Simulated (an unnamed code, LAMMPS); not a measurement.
# Glassy Ca3Al2Si3O12 (120 atoms): cost and accuracy of settings, part 2 of 4

One fixed geometry of glassy Ca3Al2Si3O12 (120 atoms) is solved on a ladder of settings. A setting counts as converged where the r.m.s. difference of forces stays under 1 % of the r.m.s. force.

unnamed code; Kohn-Sham DFT, PBE, PAW (set soft_2), plane waves.

The cell: 12 Al, 18 Ca, 72 O and 18 Si. The quench rate of 10 K/ps is many orders above laboratory rates. The starting topology of bonds comes from the classical model. Only the Γ point is sampled in the main run, in a cell whose shortest periodic width is 12 Å.

So far. Step 3 (Plane-wave single point): The r.m.s. force component of 1.5 eV/Å and the pressure of 5.8 GPa set the scale for the differences below.

### 4. Charge -1 (smearing 0.025 eV, spin polarised)

One electron is added with the atoms held, which probes the frontier levels; spin is allowed. Besides, the occupations change to fermi-dirac smearing of 0.025 eV.

The input, input.yaml:

```yaml
crystal:
  lattice:
    - [11.66705, 0.0, 0.0]
    - [0.0, 11.66705, 0.0]
    - [0.0, 0.0, 11.66705]
  atoms:
    [... the 120 atom lines of step 3 ...]
total_charge: -1
kpoints:
  mp_grid: { grid: [1, 1, 1] }
hamiltonian:
  xc: pbe
scf:
  occupations: { method: fermi_dirac, width: 0.025 }
  lower_state_search: "off"
output:
  forces: true
  stress: true
  populations: true
  dos:
    method: { smearing: { sigma: 0.08 } }
    de: 0.1
    projected: { site_lists: { Al: [Al], Ca: [Ca], O: [O], Si: [Si] } }
  eigenvalues: true
  write_density: true
  write_potential: true
  volumetric_format: npy
magnetization:
  spin_polarized: true
```

Started as:

```sh
> dft run input.yaml --threads 4 --pin off --max-ram 8192MiB --backend cpu --events-out ev --progress --plain --runs-dir out
```

Numbers of over 12 decimals in the logs are rounded to 6 here.

The log of the run:

```text
[...]
Crystal: 120 atoms, lattice volume = 1588.119 Å³
Basis set: ecut = 420 eV, 31103 PW (Γ), exchange–correlation on 160×160×160 points (8 copies of the dense FFT grid, shifted against one another)
Bands: 481, of which v1, the nominal top of the filled ones, is band 361 counted from 1 (360 counted from 0)
Symmetry: 1 space group operations
[...]
k-points: 1
[...]
SCF iter   1: F=—  HF=-91668.093947 eV  |F-HF|=—  |Δ(HF+E_count)|=         —  Δρ=4.33e-2 (↑4.33e-2 ↓4.33e-2)  dr2=2.07e2  dr2_m=0.00e0  M=0.000 μB ∫|m|=0.000 μB  β_m=0.30  ethr=3.10e-3  ⟨swp⟩=8.0  Hψ=2255  notcnv=0  defer=102
[...]
spin=Collinear: Resta preconditioning applied to the charge; magnetization (m = ρ↑ − ρ↓) channel mixes plain (no charge-response kernel on spin).
SCF iter   2: F=—  HF=-91632.020280 eV  |F-HF|=—  |Δ(HF+E_count)|=    3.61e1  Δρ=2.75e-2 (↑2.75e-2 ↓2.75e-2)  dr2=8.80e1  dr2_m=0.00e0  M=0.000 μB ∫|m|=0.000 μB  β_m=0.52  ethr=3.10e-3  ⟨swp⟩=3.0  Hψ=922  notcnv=0  defer=111
SCF iter   3: F=—  HF=-91608.868151 eV  |F-HF|=—  |Δ(HF+E_count)|=    2.32e1  Δρ=1.32e-2 (↑1.32e-2 ↓1.32e-2)  dr2=2.31e1  dr2_m=0.00e0  M=0.000 μB ∫|m|=0.000 μB  β_m=0.51  ethr=3.10e-3  ⟨swp⟩=4.0  Hψ=931  notcnv=0  defer=112
[...]
SCF iter  17: F=-91603.872233 eV  HF=-91603.872233 eV  |F-HF|=2.62e-9  |Δ(HF+E_count)|=   3.25e-8  Δρ=8.18e-7 (↑8.18e-7 ↓7.03e-7)  dr2=5.62e-8  dr2_m=9.97e-10  M=0.658 μB ∫|m|=0.691 μB  β_m=0.91  ethr=1.39e-11  ⟨swp⟩=18.0  Hψ=8598  notcnv=0
SCF iter  18: F=-91603.872233 eV  HF=-91603.872233 eV  |F-HF|=1.06e-8  |Δ(HF+E_count)|=   2.69e-8  Δρ=5.88e-7 (↑5.88e-7 ↓5.69e-7)  dr2=2.09e-8  dr2_m=8.26e-11  M=0.657 μB ∫|m|=0.690 μB  ethr=7.80e-12  ⟨swp⟩=5.0  Hψ=4932  notcnv=0
SCF 1 converged in 18 iterations: F = -91603.872233 eV  dr2 = 2.09e-8
[...]
SCF converged after 18 iterations
Magnetization: 0.6572 μB (360.8286 up, 360.1714 down)
Absolute magnetization: 0.6930 μB (∫|ρ↑−ρ↓|, with the PAW one-centre terms)
[...]
Per-site moments (μB) at R_I (Å): [(0.000290816, 0.705519), (0.000555978, 0.704050), (0.000265611, 0.687876), (0.000371006, 0.703925), (0.000660636, 0.691951), [...]
Free energy (F): -91603.872233 eV
[...]
Internal energy: -91603.849328 eV  (E = F + TS)
E sigma→0 (E₀):  -91603.860780 eV
Entropy (-TS):   -0.022906 eV (-0.191 meV/atom)
Fermi energy:    8.629703 eV
[...]
Σ components = -91603.872233   (vs F -91603.872233, Δ=0.00e0)
--- Forces (eV/Å), atoms counted from 1 ---
  atom   1  Al    -0.76976214    -1.13400823    -0.76935430
  atom   2  Al    -0.42091566    -1.86002567     0.59029175
  atom   3  Al    -1.37249137     0.46712448    -0.90768687
  atom   4  Al    -1.68528378     0.59418010    -2.11554628
[...]
atom 120  Si    -2.08481770    -2.92445998    -1.87305541
  max |Σ_I F_I| component: 3.12e-5 eV/Å
--- Stress (GPa, compression-positive) ---
        7.096319      -1.584082       0.880866
       -1.584078       5.675525      -0.394386
        0.880864      -0.394380       4.707441
  P = ⅓ Tr σ = 5.8264 GPa (58.264 kbar)
--- Band table (eV) ---
[...]
--- Löwdin populations: 120 sites ---
  site symbol       q [e]    m [muB]
     0     Al      1.7586     0.0026
     1     Al      1.7154     0.0072
     2     Al      1.8029     0.0021
[...]
119     Si      2.3546     0.0016
  spilling = 0.013435 (of n_electrons = 721.000000)
```

It took 77 s on 4 threads of Arm Neoverse V2, shared host; peak memory 3.9 GiB; 5.1 min of CPU time.

The program notes that spin was on with no starting moments.

Keys that differ from the reference: magnetization.spin_polarized = true, scf.lower_state_search = "off", scf.occupations.method = "fermi_dirac", scf.occupations.width = 0.025 and total_charge = -1.

Forces differ from the reference by 68 meV/Å r.m.s., 4.5 % of their size. It took 2.7 times the reference's time (shared host, so rough). The charged cell sits on a uniform background, and 2 levels, counted over both spins, are partly filled, with a moment of 0.66 μB; smearing, self-interaction or a start without moments can each leave the charge so.

The run gave:

- free energy: -91603.8722 eV
- free energy per atom: -763.3656 eV/atom
- SCF cycles: 18
- pressure: 5.826 GPa
- r.m.s. force component: 1.503 eV/Å
- longest force: 8.42 eV/Å
- Fermi energy: 8.63 eV
- levels partly filled by over 2 per cent: 2
- total moment: 0.6572 μB
- absolute moment: 0.693 μB
- spilling of the projection: 0.01344

Length of the force by element and coordination:

| element | coordination | atoms | mean length of the force (eV/Å) | spread | least | most |
| --- | --- | --- | --- | --- | --- | --- |
| Al | all | 12 | 2.13 | 0.943 | 0.675 | 3.67 |
| Al | 4 | 10 | 2.10 | 1.00 | 0.675 | 3.67 |
| Al | 5 | 2 | 2.24 | 0.529 | 1.71 | 2.77 |
| Ca | all | 18 | 1.04 | 0.472 | 0.278 | 1.95 |
| Ca | 5 | 3 | 1.12 | 0.589 | 0.506 | 1.92 |
| Ca | 6 | 10 | 1.13 | 0.412 | 0.592 | 1.95 |
| Ca | 7 | 3 | 0.931 | 0.500 | 0.278 | 1.49 |
| Ca | 8 | 2 | 0.617 | 0.0891 | 0.528 | 0.706 |
| O | all | 72 | 2.30 | 1.31 | 0.231 | 8.42 |
| O | 2 | 8 | 1.10 | 0.542 | 0.615 | 2.00 |
| O | 3 | 38 | 2.31 | 1.10 | 0.416 | 5.80 |
| O | 4 | 26 | 2.66 | 1.53 | 0.231 | 8.42 |
| Si | all | 18 | 3.11 | 1.60 | 0.609 | 8.22 |

Löwdin charges by element and coordination (they lack the spilled electrons, 0.081 e an atom on average):

| element | coordination | atoms | mean charge (e) | spread | least | most |
| --- | --- | --- | --- | --- | --- | --- |
| Al | all | 12 | 1.25 | 0.0305 | 1.20 | 1.32 |
| Al | 4 | 10 | 1.26 | 0.0231 | 1.23 | 1.32 |
| Al | 5 | 2 | 1.20 | 0.0037 | 1.20 | 1.20 |
| Ca | all | 18 | 1.74 | 0.0289 | 1.67 | 1.78 |
| Ca | 5 | 3 | 1.71 | 0.0244 | 1.67 | 1.73 |
| Ca | 6 | 10 | 1.74 | 0.0252 | 1.70 | 1.78 |
| Ca | 7 | 3 | 1.75 | 0.019 | 1.73 | 1.77 |
| Ca | 8 | 2 | 1.77 | 0.0142 | 1.76 | 1.78 |
| O | all | 72 | -0.936 | 0.0749 | -1.11 | -0.823 |
| O | 2 | 8 | -0.870 | 0.0445 | -0.980 | -0.823 |
| O | 3 | 38 | -0.920 | 0.0679 | -1.11 | -0.827 |
| O | 4 | 26 | -0.980 | 0.0677 | -1.06 | -0.885 |
| Si | all | 18 | 1.65 | 0.0356 | 1.59 | 1.72 |

States in the cell by windows of 1 eV, zero at the Fermi level; the larger projections on atomic orbitals stand beside the total:

| from (eV) | to (eV) | total up | total down | O p |
| --- | --- | --- | --- | --- |
| -14 | -13 | 0.0 | 0.0 | 0.0 |
| -13 | -12 | 0.7 | 0.7 | 0.9 |
| -12 | -11 | 7.3 | 7.3 | 10.0 |
| -11 | -10 | 7.1 | 7.1 | 10.3 |
| -10 | -9 | 13.3 | 13.3 | 20.0 |
| -9 | -8 | 24.5 | 24.4 | 38.4 |
| -8 | -7 | 29.7 | 29.7 | 49.0 |
| -7 | -6 | 41.9 | 41.9 | 74.9 |
| -6 | -5 | 43.3 | 43.3 | 80.9 |
| -5 | -4 | 37.7 | 37.8 | 72.0 |
| -4 | -3 | 10.5 | 10.5 | 20.1 |
| -3 | -1 | 0.0 | 0.0 | 0.0 |
| -1 | 0 | 0.9 | 0.4 | 0.0 |
| 0 | 1 | 4.5 | 4.5 | 0.4 |
| 1 | 2 | 19.6 | 19.5 | 1.8 |
| 2 | 3 | 36.6 | 36.8 | 2.7 |
| 3 | 4 | 36.4 | 36.6 | 2.9 |

The curve was stored every 0.100 eV, coarse against its broadening of 0.08 eV, so these counts are rough.

Between -26 and -14 eV lie 252 more states.

The stored curve holds about 685 of the 721 electrons; the rest, give or take the few that broadening carries across the Fermi level, lie in deeper levels below its range.

The levels nearest the highest filled one (over half full), pooled over k-points and spins:

| level less the highest filled one (eV) | occupation |
| --- | --- |
| -3.49 | 1 |
| -3.37 | 1 |
| -3.37 | 1 |
| -3.13 | 1 |
| -3.13 | 1 |
| 0 | 0.829 |
| 0.0788 | 0.171 |
| 0.645 | 0 |
| 0.721 | 0 |
| 0.807 | 0 |
| 0.878 | 0 |
| 0.900 | 0 |

Spin density in the ac plane at fractional y = 0.311, with atoms of Al and Ca and O and Si within 0.2 Å of it.

Values in units of 1e-3 e/Å³, 13 rows by 16 columns, each cell a mean:
```
 0.3  0.1  0.1  0.3  0.7  1.5  2.3  2.2  1.5  0.4  1.7  0.1  0.3  0.2  0.0  0.1
 0.1  0.1  0.2  0.3  0.3  0.7  1.8  2.0  1.1  0.1  1.4 -0.4  0.3  0.3  0.1  0.1
-0.1  0.2  0.1  0.1  0.0  0.0  0.6  0.9  0.3  0.0  0.0  0.2  0.3  0.2  0.1  0.1
 0.0  0.3  0.2  0.3  0.1  0.1  0.9  1.4  0.8  0.1  0.0  0.2  0.3  0.2  0.2  0.1
 0.1  0.4  0.8  1.1  0.6  1.1  1.4  1.7  1.1  0.2  1.1  0.0  0.1  0.1  0.1  0.1
 0.2  0.5  0.8  0.9  0.4  1.0  0.2  0.4  0.6  0.2  0.2  0.1  0.1  0.7  0.1  0.1
 0.2  0.3  0.4  0.3  0.1  0.1  0.0 -0.1  0.2  0.2  0.3  0.5  0.2  0.1  0.1  0.2
 0.1  0.2  0.1  0.0  0.1  0.3  0.2  0.1  0.2  0.0  0.1  0.3  0.2  0.2  0.2  0.2
 0.4  0.2 -0.1  0.5  0.1  0.4  0.4  0.1  0.1  0.0  0.0  0.2  0.1  0.1  0.1  0.3
 0.3  0.2  0.1  0.1  0.1  0.3  0.3  0.3  0.2  0.1  0.2  0.2  0.1  0.7  0.0  0.1
 0.0  0.1  0.4  0.4  0.1  0.1  0.3  0.4  0.2  0.1  0.2  0.1  0.1  0.1  0.2  0.2
 0.1  0.1  0.2  0.3  0.0  0.0  0.3  0.6  0.3  0.3  0.7  0.0  0.2  0.2  0.2  0.2
 0.3  0.0  0.0  0.1  0.2  0.4  0.9  1.0  0.8  0.3  0.0  0.1  0.2  0.1  0.0  0.2
```
Columns run along a (11.7 Å), rows up along c (11.7 Å). Atoms in or near the plane, at fractional coordinates: Al at (0.61, 0.50), Al at (0.96, 0.25), Ca at (0.32, 0.62), O at (0.20, 0.33), O at (0.64, 0.14), O at (0.67, 0.91), O at (0.66, 0.64), O at (0.82, 0.27), Si at (0.79, 0.69).

Valence density in the ac plane at fractional y = 0.311, with atoms of Al and Ca and O and Si within 0.2 Å of it. It is the smooth field of the valence electrons, not physical close to the nuclei.

Ten steps, logarithmic in the rise over the least value, from '0' (0.0 e/Å³) to '9' (6.3 e/Å³), each cell a mean:
```
112344311111100000124666421134442
111111101233210000136898631123332
111100001344310000136898531111111
344310001233210001124565321100012
688631001222111122111222222211113
799741001111112222111112233332124
677531001233212221113444323332113
333210013677531111136887531332111
111100025899741000147998644554311
111000025899742111236886435787531
110000002465433432223443225798631
000000000111245654211121113576421
000000000001235553211111001233211
110012332100123332234321000000111
211135765212332212356542101111112
211248997423453212356642234432222
111247886322443111244443468875311
122124543211121000122333579986311
343211111111100000124554467864212
454321112333210000257875333332123
344322123455420001369996311000012
223333223455320000257874200000011
123455422233210000123432100012221
123455421111000000012332110124432
```
Columns run along a (11.7 Å), rows up along c (11.7 Å). Atoms in or near the plane, at fractional coordinates: Al at (0.61, 0.50), Al at (0.96, 0.25), Ca at (0.32, 0.62), O at (0.20, 0.33), O at (0.64, 0.14), O at (0.67, 0.91), O at (0.66, 0.64), O at (0.82, 0.27), Si at (0.79, 0.69).

### 5. Support functions low

The cell is solved in localised support functions.

This step: Kohn-Sham DFT, PBE, PAW (set soft_2), localised support functions (low) (unnamed code).

input.yaml, the sections that differ from step 4:

```yaml
scf:
  occupations: { method: fixed }
  eigensolver: { kind: { support_functions: { accuracy: low } } }
  max_iter: 150
output:
  forces: true
  stress: true
  populations: true
  dos:
    method: { smearing: { sigma: 0.1 } }
    de: 0.1
    projected: { site_lists: { Al: [Al], Ca: [Ca], O: [O], Si: [Si] } }
  eigenvalues: true
# crystal, kpoints, hamiltonian: as in step 4
# total_charge: removed
# magnetization: removed
```

The log of the run:

```text
Warning: scf.eigensolver.kind.support_functions: disabling space-group detection — the functions' gradient is summed over unrotated k-points, so no spatial operation reduces the k-mesh or symmetrises the density; time reversal is kept, so that k and −k are solved as one point where they differ and the mesh holds both, and exact exchange and, on two spinor components, a DFT+U term hold to it where the run has them: [...]
settings of this run that can trade accuracy for cost: scf.eigensolver.kind.support_functions; scf.eigensolver.kind.support_functions.accuracy: low [...]
[...]
Crystal: 120 atoms, lattice volume = 1588.119 Å³
Basis set: ecut = 420 eV, 31103 PW (Γ), exchange–correlation on 180×180×180 points (8 copies of the dense FFT grid, shifted against one another)
Bands: 432, of which v1, the nominal top of the filled ones, is band 360 counted from 1 (359 counted from 0)
Symmetry: 1 space group operations
k-points: 1
[...]
SCF iter   1: F=—  HF=-91586.778327 eV  |F-HF|=—  |Δ(HF+E_count)|=         —  Δρ=9.77e-2  dr2=1.79e2  ethr=1.00e-1
[...]
SCF iter  12: F=—  HF=-91612.940259 eV  |F-HF|=—  |Δ(HF+E_count)|=   4.84e-3  Δρ=4.17e-5  dr2=4.22e-5  ethr=2.10e-8  κ⁻¹=3.2e-5(r=7)
SCF iter  13: F=-91612.947794 eV  HF=-91612.947793 eV  |F-HF|=4.77e-7  |Δ(HF+E_count)|=   7.53e-3  Δρ=1.74e-5  dr2=6.66e-6  ethr=5.86e-9
SCF 1 converged in 13 iterations: F = -91612.995574 eV  dr2 = 6.66e-6
[...]
output.dos: on the support functions the solved levels are converged up to 5.579 eV from the Fermi level, so that the curves end at 4.943 eV, below the run's highest bands: a larger scf.n_extra_bands or scf.max_iter (beside forces or a stress its default or more) can extend them
SCF converged after 13 iterations
Stability not checked: this state was not tested for a lower state beside it, because the mixer in use, unlike msr1, does not test its closes by its own steps (another_mixer; see scf.mixing.algorithm and scf.lower_state_search)
Free energy (F): -91612.995574 eV
[...]
Internal energy: -91612.995574 eV  (E = F + TS)
E sigma→0 (E₀):  -91612.995574 eV
Fermi energy:    5.528764 eV
[...]
Σ components = -91612.995574   (vs F -91612.995574, Δ=0.00e0)
--- Forces (eV/Å), atoms counted from 1 ---
  atom   1  Al    -0.80225274    -1.14612936    -0.78794615
  atom   2  Al    -0.52557475    -1.97595212     0.70154323
  atom   3  Al    -1.31234385     0.52323571    -0.90231048
  atom   4  Al    -1.64765105     0.66434344    -2.16710434
[...]
atom 120  Si    -1.96539542    -3.08366030    -1.72680794
  max |Σ_I F_I| component: 4.87e-3 eV/Å
--- Stress (GPa, compression-positive) ---
        7.156772      -1.621151       0.924056
       -1.621145       5.681727      -0.391625
        0.924053      -0.391620       4.655624
  P = ⅓ Tr σ = 5.8314 GPa (58.314 kbar)
--- Band table (eV) ---
[...]
--- Löwdin populations: 120 sites ---
  site symbol       q [e]
     0     Al      1.7533
     1     Al      1.7049
     2     Al      1.7988
[...]
119     Si      2.3507
  spilling = 0.013324 (of n_electrons = 720.000000)
[...]
```

The job ended after 2.8 min (4 threads; peak memory 4.5 GiB).

The program notes that the band table was not solved further than the SCF left it and it switched symmetry off.

Keys that differ from the reference: support_functions.accuracy = "low" and scf.max_iter = 150.

Forces differ from the reference by 0.77 meV/Å r.m.s., 0.051 % of their size, well within a tolerance of 1 %; the energy by -4.4 meV/atom. It took 2.8 min and 13 cycles; the reference's time can't be set against it, since the two runs asked for unlike analyses.

### 6. Dispersion D3(BJ)+ATM

Semilocal functionals miss long-range dispersion, so a term for it is added. Such a term doesn't depend on the density, so the levels stay.

This step: Kohn-Sham DFT, PBE+D3(BJ) with three-body term, PAW (set soft_2), plane waves (unnamed code).

input.yaml, the sections that differ from step 5:

```yaml
hamiltonian:
  xc: pbe
  dispersion: d3bjatm
scf:
  occupations: { method: fixed }
output:
  forces: true
  stress: true
  populations: true
  dos:
    method: { smearing: { sigma: 0.08 } }
    de: 0.1
    projected: { site_lists: { Al: [Al], Ca: [Ca], O: [O], Si: [Si] } }
  eigenvalues: true
# crystal, kpoints: as in step 5
```

The log of the run:

```text
[...]
Crystal: 120 atoms, lattice volume = 1588.119 Å³
Basis set: ecut = 420 eV, 31103 PW (Γ), exchange–correlation on 160×160×160 points (8 copies of the dense FFT grid, shifted against one another)
Bands: 480, of which v1, the nominal top of the filled ones, is band 360 counted from 1 (359 counted from 0)
Symmetry: 1 space group operations
[...]
k-points: 1
[...]
SCF iter   1: F=—  HF=-91633.044152 eV  |F-HF|=—  |Δ(HF+E_count)|=         —  Δρ=2.01e-3  dr2=8.64e-2  ethr=1.77e-3  ⟨swp⟩=7.0  Hψ=2008  notcnv=0  defer=118
[...]
SCF iter   8: F=—  HF=-91633.049828 eV  |F-HF|=—  |Δ(HF+E_count)|=   7.54e-7  Δρ=4.72e-6  dr2=3.21e-7  ethr=2.38e-10  ⟨swp⟩=2.0  Hψ=651  notcnv=0  defer=118
SCF iter   9: F=-91633.049829 eV  HF=-91633.049829 eV  |F-HF|=1.81e-8  |Δ(HF+E_count)|=   2.03e-7  Δρ=1.47e-6  dr2=3.66e-8  ethr=1.39e-11  ⟨swp⟩=18.0  Hψ=3463  notcnv=0
SCF 1 converged in 9 iterations: F = -91633.049829 eV  dr2 = 3.66e-8
[...]
SCF converged after 9 iterations
Free energy (F): -91633.049829 eV
[...]
Internal energy: -91633.049829 eV  (E = F + TS)
E sigma→0 (E₀):  -91633.049829 eV
Fermi energy:    5.528168 eV
[...]
Σ components = -91633.049829   (vs F -91633.049829, Δ=0.00e0)
--- Forces (eV/Å), atoms counted from 1 ---
  atom   1  Al    -0.81583237    -1.13963164    -0.78319055
  atom   2  Al    -0.53141019    -1.97926553     0.70493666
  atom   3  Al    -1.30455020     0.53172024    -0.90198309
  atom   4  Al    -1.62677802     0.66383647    -2.15526726
[...]
atom 120  Si    -1.96519256    -3.09891269    -1.72995168
  max |Σ_I F_I| component: 2.00e-4 eV/Å
--- Stress (GPa, compression-positive) ---
        5.115999      -1.619562       0.916789
       -1.619558       3.655362      -0.390303
        0.916787      -0.390297       2.617157
  P = ⅓ Tr σ = 3.7962 GPa (37.962 kbar)
--- Band table (eV) ---
[...]
--- Löwdin populations: 120 sites ---
  site symbol       q [e]
     0     Al      1.7529
     1     Al      1.7044
     2     Al      1.7983
[...]
119     Si      2.3502
  spilling = 0.013288 (of n_electrons = 720.000000)
```

It took 28 s on 4 threads; peak memory 2.3 GiB.

Forces differ from the reference by 6.7 meV/Å r.m.s., 0.44 % of their size; the pressure by -2.0 GPa.

### 7. Cutoff 500 eV

A higher cutoff tests whether the basis of the reference is converged. It goes from 420 to 500 eV.

This step: Kohn-Sham DFT, PBE, PAW (set soft_2), plane waves (unnamed code).

input.yaml, the sections that differ from step 6:

```yaml
hamiltonian:
  xc: pbe
output:
  forces: true
  stress: true
  populations: true
  dos:
    method: { smearing: { sigma: 0.1 } }
    de: 0.1
    projected: { site_lists: { Al: [Al], Ca: [Ca], O: [O], Si: [Si] } }
  eigenvalues: true
basis:
  ecutwfc: "500 eV"
# crystal, kpoints, scf: as in step 6
```

The log of the run:

```text
[...]
Crystal: 120 atoms, lattice volume = 1588.119 Å³
Basis set: ecut = 500 eV, 40339 PW (Γ), exchange–correlation on 180×180×180 points (8 copies of the dense FFT grid, shifted against one another)
Bands: 480, of which v1, the nominal top of the filled ones, is band 360 counted from 1 (359 counted from 0)
Symmetry: 1 space group operations
[...]
k-points: 1
[...]
SCF iter   1: F=—  HF=-91612.805442 eV  |F-HF|=—  |Δ(HF+E_count)|=         —  Δρ=2.21e-3  dr2=8.90e-2  ethr=1.77e-3  ⟨swp⟩=6.0  Hψ=1897  notcnv=0  defer=118
[...]
SCF iter   8: F=—  HF=-91612.821733 eV  |F-HF|=—  |Δ(HF+E_count)|=   1.68e-6  Δρ=7.64e-6  dr2=7.73e-7  ethr=2.31e-10  ⟨swp⟩=2.0  Hψ=651  notcnv=0  defer=118
SCF iter   9: F=-91612.821733 eV  HF=-91612.821733 eV  |F-HF|=4.07e-8  |Δ(HF+E_count)|=   1.94e-8  Δρ=1.54e-6  dr2=4.50e-8  ethr=1.39e-11  ⟨swp⟩=17.0  Hψ=3547  notcnv=0
SCF 1 converged in 9 iterations: F = -91612.821733 eV  dr2 = 4.50e-8
[...]
SCF converged after 9 iterations
Free energy (F): -91612.821733 eV
[...]
Internal energy: -91612.821733 eV  (E = F + TS)
E sigma→0 (E₀):  -91612.821733 eV
Fermi energy:    5.528303 eV
[...]
Σ components = -91612.821733   (vs F -91612.821733, Δ=0.00e0)
--- Forces (eV/Å), atoms counted from 1 ---
  atom   1  Al    -0.80315632    -1.14585417    -0.78793977
  atom   2  Al    -0.52558569    -1.97543364     0.70130017
  atom   3  Al    -1.31224655     0.52331113    -0.90193818
  atom   4  Al    -1.64695220     0.66316467    -2.16634307
[...]
atom 120  Si    -1.96372865    -3.08236437    -1.72788365
  max |Σ_I F_I| component: 1.44e-4 eV/Å
--- Stress (GPa, compression-positive) ---
        7.162456      -1.620210       0.923425
       -1.620206       5.687199      -0.391676
        0.923423      -0.391670       4.662006
  P = ⅓ Tr σ = 5.8372 GPa (58.372 kbar)
--- Band table (eV) ---
[...]
--- Löwdin populations: 120 sites ---
  site symbol       q [e]
     0     Al      1.7538
     1     Al      1.7054
     2     Al      1.7993
[...]
119     Si      2.3511
  spilling = 0.013345 (of n_electrons = 720.000000)
```

The job ended after 36 s (4 threads; peak memory 2.9 GiB; 2.3 min of CPU time).

Forces differ from the reference by 0.49 meV/Å r.m.s., 0.033 % of their size, well within a tolerance of 1 %; the energy by -3.0 meV/atom.

(Continued in part 3 of 4.)

[Logs are printed without paths, hosts, clocks, repeated set-up lines and the standing remarks that a program may print on its own settings, such as how far it seeks lower states.]

[Hosts, paths, dates, database ids (printed as entryN), source tags and the programs' standing remarks are cut or masked in the printed files.]
